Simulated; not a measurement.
**Au-Ag-Au stack of (111) layers: electron–phonon coupling and resistivity**

Question: is the lattice of Au-Ag-Au stack of (111) layers stable, and if so, what are its coupling constant and resistivity?

Calculated with an electronic-structure code; DFT LDA, scalar-relativistic, plane waves, PAW; PAW set soft_1.

### 1. The starting structure

The cell holds 3 atoms: 2 Au and 1 Ag. Its edges and angles: a = 2.892 Å, b = 2.892 Å, c = 15.723 Å, α = 90.0°, β = 90.0°, γ = 120.0°. Vacuum lies along c.

### 2. Relaxation

Lattice constant and positions set the bands and the force constants, so the cell is relaxed first.

input.yaml

```yaml
crystal:
  lattice:
    - [2.89207, 0.0, 0.0]
    - [-1.44603, 2.5046, 0.0]
    - [0.0, 0.0, 15.72273]
  atoms:
    - { symbol: Au, position: [0.0, 0.0, 0.34981213] }
    - { symbol: Ag, position: [0.33333333, 0.66666667, 0.5] }
    - { symbol: Au, position: [0.66666667, 0.33333333, 0.65018787] }
  periodic: [true, true, false]
kpoints:
  mp_grid: { grid: [12, 12, 1] }
hamiltonian:
  xc: lda
  pseudopotentials: { kind: paw, paw: { folder: soft_1 }, xc_functional: pbe }
scf:
  occupations: { method: gaussian, width: 0.1 }
output:
  forces: true
  stress: true
  eigenvalues: true
  write_density: true
  write_potential: true
  elf: true
  volumetric_format: npy
relax:
  adjacent_minimum: "off"
  f_tol: 0.005
  max_steps: 80
  cell: { stress_2d_tol: 0.02 }
```

Run with:

```
$ dft run input.yaml --threads 8 --pin off --max-ram 20480MiB --backend cpu --events-out ev --progress --plain --runs-dir out
```

Numbers of over 12 decimals in the logs are rounded to 6 here.

What it wrote:

```text
Warning: crystal.periodic: the lattice vector that does not repeat stood 0.000° off the slab's normal, 15.723 Å along it as the deck builds it. The run solves the slab on a vector along the normal, 33.245 Å long, with every atom where it was (on the deck's vector they left 11.00 Å outside them, and the widest stretch free of ions among them is 2.36 Å). A fractional position that the run reports is one of the run's ce [...]
crystal.periodic: the lattice vector that does not repeat stood 0.000° off the slab's normal, 15.723 Å along it as the deck builds it. The run solves the slab on a vector along the normal, 33.245 Å long, with every atom where it was (on the deck's vector they left 11.00 Å outside them, and the widest stretch free of ions among them is 2.36 Å). A fractional position that the run reports is one of the run's cell, which [...]
Engine: dft, aarch64-unknown-linux-gnu
Pseudopotentials: kind: paw
Pseudopotential: Au, paw, valence charge 19, recommended cutoff 420 eV (normal), soft_1/Au.paw
Pseudopotential: Ag, paw, valence charge 19, recommended cutoff 420 eV (normal), soft_1/Ag.paw
Functional definition: SPW92
  exchange = slater_x
  correlation = pw_c
Crystal: 3 atoms, lattice volume = 240.813 Å³
Basis set: ecut = 420 eV, 4707 PW (Γ)
Bands: 35, of which v1, the nominal top of the filled ones, is band 29 counted from 1 (28 counted from 0)
Symmetry: 12 space group operations
Space group: P-3m1 (ITA 164), of the structure as read, at distance tolerance 6.2e-5 Å
k-points: 19 of 144
Non-local potential: Au, projectors of the file, l = 0: 3, l = 1: 2, l = 2: 2, l = 3: 1
Non-local potential: Ag, projectors of the file, l = 0: 3, l = 1: 2, l = 2: 2, l = 3: 1
PAW form: soft (Blöchl's): semilocal exchange-correlation on the pseudo side does not see the compensation charge
PAW frozen core: Au, regenerated for the run's functional, and the local potential with it (the file was generated under x = pbe(κ = 0.804, μ = 0.219515), c = pbe(β = 0.066725))
PAW frozen core: Ag, regenerated for the run's functional, and the local potential with it (the file was generated under x = pbe(κ = 0.804, μ = 0.219515), c = pbe(β = 0.066725))
PAW one-centre angular grid: Au, 590 points (default); XC on 64 Gauss nodes
PAW one-centre angular grid: Ag, 590 points (default); XC on 64 Gauss nodes
Initial density: superposition of atomic densities (neutral atoms: chi_scale 0, normalization atom)
Initial wavefunctions: pseudopotential atomic-orbital guess
Functional: x = slater, c = lda
SCF iter   1: F=—  HF=-33191.067188 eV  |F-HF|=—  |Δ(HF+E_count)|=         —  Δρ=3.63e-2  dr2=3.56e0  ethr=3.10e-3  ⟨swp⟩=16.3  Hψ=4994  notcnv=0  defer=2
preconditioner: auto → LDOS  [insulator: Δε(μ)=0.138 eV  Ē_g=8.639 eV  σ=0.100 eV  W_gap=0.67  n_scr=22 (ndim 8)  ℏωp=13.7 eV  f_vac=0.743  D(μ)=1.32/eV (n_scr^D=10)  ε∞_Penn≈3.5  β→1.0]
SCF iter   2: F=—  HF=-33191.265968 eV  |F-HF|=—  |Δ(HF+E_count)|=   1.99e-1  Δρ=4.23e-2  dr2=3.69e0  ethr=3.10e-3  ⟨swp⟩=3.6  Hψ=1879  notcnv=0  defer=29
SCF iter   3: F=—  HF=-33190.030111 eV  |F-HF|=—  |Δ(HF+E_count)|=    1.24e0  Δρ=3.36e-3  dr2=1.70e-2  ethr=3.10e-3  ⟨swp⟩=3.0  Hψ=1693  notcnv=0  defer=30
SCF iter   4: F=—  HF=-33190.029944 eV  |F-HF|=—  |Δ(HF+E_count)|=   1.67e-4  Δρ=1.63e-3  dr2=7.31e-3  ethr=2.98e-5  ⟨swp⟩=3.3  Hψ=1744  notcnv=0  defer=29
SCF iter   5: F=—  HF=-33190.028577 eV  |F-HF|=—  |Δ(HF+E_count)|=   1.37e-3  Δρ=4.28e-4  dr2=7.81e-4  ethr=1.28e-5  ⟨swp⟩=2.6  Hψ=1081  notcnv=0  defer=29
SCF iter   6: F=—  HF=-33190.028599 eV  |F-HF|=—  |Δ(HF+E_count)|=   2.27e-5  Δρ=1.86e-4  dr2=1.96e-4  ethr=1.37e-6  ⟨swp⟩=3.4  Hψ=1442  notcnv=0  defer=29
SCF iter   7: F=—  HF=-33190.028556 eV  |F-HF|=—  |Δ(HF+E_count)|=   4.32e-5  Δρ=8.24e-5  dr2=4.85e-5  ethr=3.43e-7  ⟨swp⟩=3.2  Hψ=1256  notcnv=0  defer=29
SCF iter   8: F=—  HF=-33190.028529 eV  |F-HF|=—  |Δ(HF+E_count)|=   2.72e-5  Δρ=3.14e-5  dr2=1.08e-5  ethr=8.52e-8  ⟨swp⟩=2.5  Hψ=1080  notcnv=0  defer=29
SCF iter   9: F=—  HF=-33190.028529 eV  |F-HF|=—  |Δ(HF+E_count)|=   1.91e-7  Δρ=1.97e-5  dr2=1.80e-6  ethr=1.90e-8  ⟨swp⟩=3.0  Hψ=1208  notcnv=0  defer=29
SCF iter  10: F=—  HF=-33190.028529 eV  |F-HF|=—  |Δ(HF+E_count)|=   2.35e-7  Δρ=6.05e-6  dr2=1.06e-7  ethr=3.16e-9  ⟨swp⟩=3.0  Hψ=1246  notcnv=0  defer=29
iter 11 did not close the SCF: its close was put off until two iterations running show no level that it waits for move by more than its bar (scf_convergence_deferred on its scf_iter line)
SCF iter  11: F=-33190.028529 eV  HF=-33190.028529 eV  |F-HF|=3.51e-9  |Δ(HF+E_count)|=   2.01e-8  Δρ=1.36e-6  dr2=5.08e-9  ethr=1.75e-10  ⟨swp⟩=28.7  Hψ=7488  notcnv=0
iter 12 did not close the SCF: its close was put off until two iterations running show no level that it waits for move by more than its bar (scf_convergence_deferred on its scf_iter line)
SCF iter  12: F=-33190.028529 eV  HF=-33190.028529 eV  |F-HF|=6.98e-10  |Δ(HF+E_count)|=  7.57e-10  Δρ=7.09e-7  dr2=1.04e-9  ethr=8.91e-12  ⟨swp⟩=9.3  Hψ=4983  notcnv=0
SCF iter  13: F=-33190.028529 eV  HF=-33190.028529 eV  |F-HF|=3.42e-10  |Δ(HF+E_count)|=  3.20e-10  Δρ=1.16e-7  dr2=2.75e-11  ethr=1.82e-12  ⟨swp⟩=9.1  Hψ=4848  notcnv=0
SCF 1 converged in 13 iterations: F = -33190.028529 eV  dr2 = 2.75e-11
  greatest PAW one-centre occupation: 1.001 electrons in one spin orbital (limit 2), on the Au atom at site 2 (counted from 0), in its partial waves of l = 0
relax step   1: F+E_penalty+E_count = -33190.02852853 eV  Δ(F+E_penalty+E_count) = +0.000e0 eV  max|allowed force component| = 3.385e-1 eV/Å  Δτ_max = 0.0000 Å  P = -11.001 N/m  Ω = 240.813 Å³  fix = [c, alpha, beta]  reactions: c -0.000 N/m  (13 SCF iters, dr2 threshold 1.00e-7 eV, accepted)
Crystal: 3 atoms, lattice volume = 218.365 Å³
Basis set: ecut = 420 eV, 4269 PW (Γ)
Initial density: handed on by an earlier stage of this run
Initial wavefunctions: those handed on with the density
iter 1 solved again at ethr=2.29e-4 eV; its pass at ethr=3.10e-3 eV (dr2=1.30e-1 eV) is discarded
SCF iter   1: F=—  HF=-33190.229246 eV  |F-HF|=—  |Δ(HF+E_count)|=         —  Δρ=7.09e-3  dr2=1.32e-1  ethr=2.29e-4  ⟨swp⟩=2.5  Hψ=5366  notcnv=0
preconditioner: auto → LDOS  [insulator: Δε(μ)=0.187 eV  Ē_g=10.044 eV  σ=0.100 eV  W_gap=0.78  n_scr=22 (ndim 8)  ℏωp=14.4 eV  f_vac=0.746  D(μ)=0.74/eV (n_scr^D=8)  ε∞_Penn≈3.1  β→1.0]
SCF iter   2: F=—  HF=-33190.247167 eV  |F-HF|=—  |Δ(HF+E_count)|=   1.79e-2  Δρ=7.91e-3  dr2=2.44e-1  ethr=2.29e-4  ⟨swp⟩=3.6  Hψ=1749  notcnv=0  defer=2
[...]
SCF iter   4: F=—  HF=-33190.280948 eV  |F-HF|=—  |Δ(HF+E_count)|=   2.51e-4  Δρ=3.82e-4  dr2=2.65e-4  ethr=3.45e-6  ⟨swp⟩=3.2  Hψ=1456  notcnv=0  defer=2
SCF iter   5: F=—  HF=-33190.280839 eV  |F-HF|=—  |Δ(HF+E_count)|=   1.09e-4  Δρ=8.79e-5  dr2=1.14e-5  ethr=4.64e-7  ⟨swp⟩=3.2  Hψ=1378  notcnv=0  defer=2
SCF iter   6: F=—  HF=-33190.280836 eV  |F-HF|=—  |Δ(HF+E_count)|=   3.34e-6  Δρ=3.72e-5  dr2=1.69e-6  ethr=2.01e-8  ⟨swp⟩=3.9  Hψ=1616  notcnv=0  defer=2
SCF iter   7: F=—  HF=-33190.280836 eV  |F-HF|=—  |Δ(HF+E_count)|=   1.22e-7  Δρ=1.90e-5  dr2=6.64e-7  ethr=5.26e-10  ⟨swp⟩=25.1  Hψ=8822  notcnv=0
SCF iter   8: F=-33190.280835 eV  HF=-33190.280836 eV  |F-HF|=7.76e-8  |Δ(HF+E_count)|=   1.56e-7  Δρ=8.82e-6  dr2=9.43e-8  ethr=5.26e-10  ⟨swp⟩=15.3  Hψ=6224  notcnv=0
SCF 3 converged in 8 iterations: F = -33190.280835 eV  dr2 = 9.43e-8
relax step   3: F+E_penalty+E_count = -33190.28083542 eV  Δ(F+E_penalty+E_count) = -8.751e-2 eV  max|allowed force component| = 1.502e-1 eV/Å  Δτ_max = 0.0952 Å  P = -1.800 N/m  Ω = 222.007 Å³  energy of the carried Pulay correction = +1.171e-3 eV  fix = [c, alpha, beta]  reactions: c -0.000 N/m  (8 SCF iters, dr2 threshold 3.00e-7 eV, accepted)
[...]
relax step   4: F+E_penalty+E_count = -33190.29591060 eV  Δ(F+E_penalty+E_count) = -1.508e-2 eV  max|allowed force component| = 2.514e-2 eV/Å  Δτ_max = 0.0478 Å  P = +0.088 N/m  Ω = 218.345 Å³  energy of the carried Pulay correction = +1.410e-3 eV  fix = [c, alpha, beta]  reactions: c +0.000 N/m  (6 SCF iters, dr2 threshold 3.00e-7 eV, accepted)
[...]
relax step   5: F+E_penalty+E_count = -33190.29606741 eV  Δ(F+E_penalty+E_count) = -1.568e-4 eV  max|allowed force component| = 2.506e-3 eV/Å  Δτ_max = 0.0059 Å  P = +0.047 N/m  Ω = 218.253 Å³  energy of the carried Pulay correction = +1.416e-3 eV  fix = [c, alpha, beta]  reactions: c +0.000 N/m  (6 SCF iters, dr2 threshold 3.95e-8 eV, accepted)
[...]
relax step   6: F+E_penalty+E_count = -33190.29606740 eV  Δ(F+E_penalty+E_count) = +1.131e-8 eV  max|allowed force component| = 8.461e-5 eV/Å  Δτ_max = 0.0004 Å  P = -0.001 N/m  Ω = 218.299 Å³  energy of the carried Pulay correction = +1.413e-3 eV  fix = [c, alpha, beta]  reactions: c -0.000 N/m  (5 SCF iters, dr2 threshold 2.57e-9 eV, accepted)
Initial wavefunctions: pseudopotential atomic-orbital guess (no wavefunctions were taken with the density)
iter 1 solved again at ethr=7.61e-7 eV; its pass at ethr=3.10e-3 eV (dr2=4.34e-4 eV) is discarded
SCF iter   1: F=—  HF=-33190.294568 eV  |F-HF|=—  |Δ(HF+E_count)|=         —  Δρ=9.81e-5  dr2=2.84e-6  ethr=7.61e-7  ⟨swp⟩=5.7  Hψ=8122  notcnv=0
SCF iter   2: F=—  HF=-33190.294544 eV  |F-HF|=—  |Δ(HF+E_count)|=   2.39e-5  Δρ=4.00e-5  dr2=2.76e-6  ethr=4.99e-9  ⟨swp⟩=4.1  Hψ=1853  notcnv=0
SCF iter   3: F=—  HF=-33190.294543 eV  |F-HF|=—  |Δ(HF+E_count)|=   6.01e-7  Δρ=2.39e-5  dr2=1.05e-6  ethr=4.84e-9  ⟨swp⟩=3.0  Hψ=1393  notcnv=0
SCF iter   4: F=—  HF=-33190.294543 eV  |F-HF|=—  |Δ(HF+E_count)|=   2.97e-7  Δρ=8.31e-6  dr2=1.22e-7  ethr=1.85e-9  ⟨swp⟩=3.4  Hψ=1369  notcnv=0
SCF iter   5: F=—  HF=-33190.294543 eV  |F-HF|=—  |Δ(HF+E_count)|=   3.09e-8  Δρ=1.39e-6  dr2=3.03e-9  ethr=2.14e-10  ⟨swp⟩=3.2  Hψ=1434  notcnv=0
SCF iter   6: F=—  HF=-33190.294543 eV  |F-HF|=—  |Δ(HF+E_count)|=  7.13e-10  Δρ=2.93e-7  dr2=1.52e-10  ethr=5.32e-12  ⟨swp⟩=3.3  Hψ=1574  notcnv=0
SCF iter   7: F=—  HF=-33190.294543 eV  |F-HF|=—  |Δ(HF+E_count)|=  2.91e-11  Δρ=6.30e-8  dr2=9.57e-12  ethr=1.00e-12  ⟨swp⟩=2.5  Hψ=1038  notcnv=0
SCF iter   8: F=-33190.294543 eV  HF=-33190.294543 eV  |F-HF|=5.82e-11  |Δ(HF+E_count)|=    0.00e0  Δρ=1.28e-8  dr2=1.97e-13  ethr=1.00e-12  ⟨swp⟩=14.9  Hψ=5096  notcnv=0
SCF 7 converged in 8 iterations: F = -33190.294543 eV  dr2 = 1.97e-13
relax step   7: F+E_penalty+E_count = -33190.29454306 eV  Δ(F+E_penalty+E_count) = +1.524e-3 eV  max|allowed force component| = 1.147e-4 eV/Å  Δτ_max = 0.0000 Å  P = +0.001 N/m  Ω = 218.299 Å³  fix = [c, alpha, beta]  reactions: c +0.000 N/m  stress off target by 5.66e-4 N/m on what of the cell is left free  SCF on the basis re-selected at this cell (its energy is not comparable with the rows above)  (8 SCF iters)
basis re-selected at this cell: Δ(F+E_penalty+E_count) = +1.524e-3 eV, ΔP = +0.002 N/m vs the last step (what re-selecting the basis moved, of the pressure what is left beyond the Pulay correction that the steps carried, after the strain that the cell walked since its last selection, with what the two solves' SCF thresholds leave and, on support functions, any second-order correction that the steps lacked; it is no m [...]
WARN: The output density's exchange-correlation potential varies sharply where the density is thin. Do not read a vacuum level from v_tot or v_xc, or from such a field of the output density. On a cell that repeats whose density bears no net charge and no dipole along the vacuum's axis use v_es (v_loc + v_h of the components); under efield.dipole_correction with no amplitude use v_es + v_field, which holds any externa [...]
SCF converged after 8 iterations
Free energy (F): -33190.294543 eV
Harris-Foulkes:  -33190.294543 eV  (|F-HF|=5.82e-11)
Internal energy: -33190.292349 eV  (E = F + TS)
E sigma→0 (E₀):  -33190.293446 eV
Entropy (-TS):   -0.002194 eV (-0.731 meV/atom)
Fermi energy:    -5.475724 eV
--- Per-component energies (eV) ---
  E_band       = -2076.941005
  E_kinetic    = 1625.769164
  E_local      = -273796.906078  (includes V_loc(G=0)·N_el)
  E_nonlocal   = 248.979065
  E_hartree    = 135937.674251
  E_xc         = -586.604503
  E_vxc        = -723.982898  (∫ρ·V_xc dr)
  E_paw        = -22719.386890  (= ΣΔE_a)
  E_vpaw       = -1306.152173  (= ΣTr[D̂ρ^β])
  E_aug_tail   = 0.003324  (compensation charges beyond the density's cutoff)
  E_ewald      = 126098.409018
  E_core_change = 1.770300  (= ΣΔE_core)
  E_smearing   = -0.002194  (= −TS)
  E_closure    = 0.000000  (closes the sum)
  Σ components = -33190.294543   (vs F -33190.294543, Δ=0.00e0)
--- Forces (eV/Å), atoms counted from 1 ---
  atom   1  Au     0.00000000    -0.00000000    -0.00011471
  atom   2  Ag     0.00000000     0.00000000     0.00000000
  atom   3  Au    -0.00000000     0.00000000     0.00011471
  max |Σ_I F_I| component: 2.31e-18 eV/Å
--- 2D stress c σ (N/m, compression-positive) ---
        0.000566       0.000000      -0.000000
        0.000000       0.000566      -0.000000
       -0.000000      -0.000000       0.000000
  P = ½ c Tr σ = 0.0006 N/m
--- Band table (eV; the first three rows and the last of 19) ---
  k-point 0: bands = [... 25 lower, -7.9237, -7.9237, -7.7408, -7.7408, -7.4110, -5.6980, -0.7512 (-0.7525°), -0.1661 (-0.1971°?), ... 2 higher]
  k-point 1: bands = [... 25 lower, -8.3985, -8.1768, -7.9545, -7.7639, -6.8898, -5.0599, -0.6124 (-0.6135°), 0.0228 (-0.0090°?), ... 2 higher]
  k-point 2: bands = [... 25 lower, -8.9297, -8.5537, -8.0449, -7.8199, -6.1874, -3.7997, -0.1899 (-0.1906°), 0.5870 (0.5532°?), ... 2 higher]
  k-point 18: bands = [... 25 lower, -8.1112, -8.1112, -1.8948, -1.8948, -0.5545, 0.2329, 0.2329, 0.5399, ... 2 higher]
  ° read free of the cell's end (the report's vacuum.weakly_bound_levels)
  °? not known for the slab's own: over its row's bound_up_to_ev there, or no deeper under its free states than its continued_xc_part_ev in size
--- Relaxed structure (6 steps of the walk, 6 accepted, 1 SCFs on fresh bases) ---
  F+E_penalty+E_count = -33190.29454306 eV   max|allowed force component| = 1.147e-4 eV/Å   (the final SCF, on the basis selected at the relaxed cell)
  cell:  # Å, volume = 218.2986 Å³
    - [2.753557, -2.748496241434633e-6, 0]
    - [-1.376776, 2.384652, 0]
    - [0, 0, 33.245453]
  atoms:
    - { symbol: Au, position: [3.7385927736255892e-19, -3.738579846584039e-19, 0.163914] }
    - { symbol: Ag, position: [0.333333, 0.666667, 0.236464] }
    - { symbol: Au, position: [0.666667, 0.333333, 0.309015] }
```

Wall time 12 s (8 threads of Arm Neoverse V2, shared host); peak memory 0.73 GiB.

Step by step:

| step | energy less that of the first step (eV) | largest force component (eV/Å) | volume (Å³) |
| --- | --- | --- | --- |
| 1 | 0.0000 | 0.3385 | 240.81 |
| 2 | -0.1648 | 0.7382 | 218.36 |
| 3 | -0.2523 | 0.1502 | 222.01 |
| 4 | -0.2674 | 0.0251 | 218.35 |
| 5 | -0.2675 | 0.0025 | 218.25 |
| 6 | -0.2675 | 0.0001 | 218.30 |
| 7* | -0.2660 | 0.0001 | 218.30 |

Relaxation steps marked * repeat the geometry before them on a plane-wave basis chosen anew for their cell, so energy and pressure can jump there.

The run keeps the 12 symmetry operations that it works with, so distortions that break them were not tested.

| cell as run | before | after | change |
| --- | --- | --- | --- |
| a (Å) | 2.892 | 2.754 | -4.8 % |
| b (Å) | 2.892 | 2.754 | -4.8 % |

The atoms that moved most (Å, along periodic axes as changes of fractional coordinates times the final cell, across vacuum about the mean position):

| atom | dx | dy | dz | length |
| --- | --- | --- | --- | --- |
| Au3 | 0.000 | 0.000 | 0.051 | 0.051 |
| Au1 | 0.000 | 0.000 | -0.051 | 0.051 |

Final coordinates:

```xyz
3
Lattice="2.7536 0.0000 0.0000 -1.3768 2.3847 0.0000 0.0000 0.0000 33.2455" Properties=species:S:1:pos:R:3
Au    0.0000    0.0000    5.4494
Ag    0.0000    1.5898    7.8614
Au    1.3768    0.7949   10.2733
```

Numbers from this step:

* metallic on mesh: yes
* gap on the k-mesh: 0 eV

Valence density in the ca plane at fractional y = 0.333, with atoms of Au within 0.2 Å of it. It is the smooth field of the valence electrons, not physical close to the nuclei.

Ten steps, logarithmic in the rise over the least value, from '0' (0 e/Å³) to '9' (14 e/Å³), each cell a mean:
```
00000000000012333211233222467752100000000000
00000000000011222111122123589873100000000000
00000000000011222111111123689974100000000000
00000000000011222111122223589863100000000000
00000000000012343211233222356642100000000000
00000000000023554322355321233321000000000000
00000000000023565322455421222221000000000000
00000000000023554322344322234321000000000000
```
Columns run along c (16.0 Å, from fractional 0.00 to 0.48 of the cell), rows up along a (2.8 Å). Atoms in or near the plane, at fractional coordinates: Au at (0.31, 0.67).

Electrostatic potential energy in the ca plane at fractional y = 0.333, with atoms of Au within 0.2 Å of it. With pseudopotentials it is smooth inside the atoms' cores, unlike the true potential.

Values in eV, 5 rows by 16 columns, each cell a mean:
```
  0   0   0   0  -3 -10  -4  -7  -7 -18 -43 -11   0   0   0   0
  0   0   0   0  -1  -4  -3  -4  -4 -25 -46 -18  -1   0   0   0
  0   0   0   0  -3  -9  -4  -7  -8 -17 -42 -11   0   0   0   0
  0   0   0   0  -5 -26  -9 -17 -17  -6 -13  -3   0   0   0   0
  0   0   0   0  -5 -27  -9 -17 -17  -6 -13  -3   0   0   0   0
```
Columns run along c (16.0 Å, from fractional 0.00 to 0.48 of the cell; values clipped at the 3rd and 97th percentile), rows up along a (2.8 Å). Atoms in or near the plane, at fractional coordinates: Au at (0.31, 0.67).

ELF in the ca plane at fractional y = 0.333, with atoms of Au within 0.2 Å of it. It is the smooth field of the valence electrons, not physical close to the nuclei.

Values, 5 rows by 16 columns, each cell a mean:
```
0.00 0.00 0.01 0.06 0.20 0.27 0.19 0.17 0.18 0.34 0.52 0.32 0.10 0.01 0.00 0.00
0.00 0.00 0.01 0.05 0.17 0.24 0.15 0.15 0.18 0.40 0.67 0.37 0.12 0.01 0.00 0.00
0.00 0.00 0.01 0.06 0.20 0.27 0.19 0.18 0.19 0.33 0.51 0.32 0.10 0.01 0.00 0.00
0.00 0.00 0.01 0.08 0.25 0.39 0.25 0.26 0.26 0.21 0.29 0.21 0.06 0.01 0.00 0.00
0.00 0.00 0.01 0.08 0.26 0.39 0.25 0.26 0.26 0.20 0.29 0.21 0.06 0.01 0.00 0.00
```
Columns run along c (16.0 Å, from fractional 0.00 to 0.48 of the cell), rows up along a (2.8 Å). Atoms in or near the plane, at fractional coordinates: Au at (0.31, 0.67).

The relaxation ends with a largest force component of 1.2e-4 eV/Å.

(Continued in part 2 of 5.)

[Logs are printed without paths, hosts, clocks, repeated set-up lines and the standing remarks that a program may print on its own settings, such as how far it seeks lower states.]

[Hosts, paths, dates, database ids (printed as entryN), source tags and the programs' standing remarks are cut or masked in the printed files.]
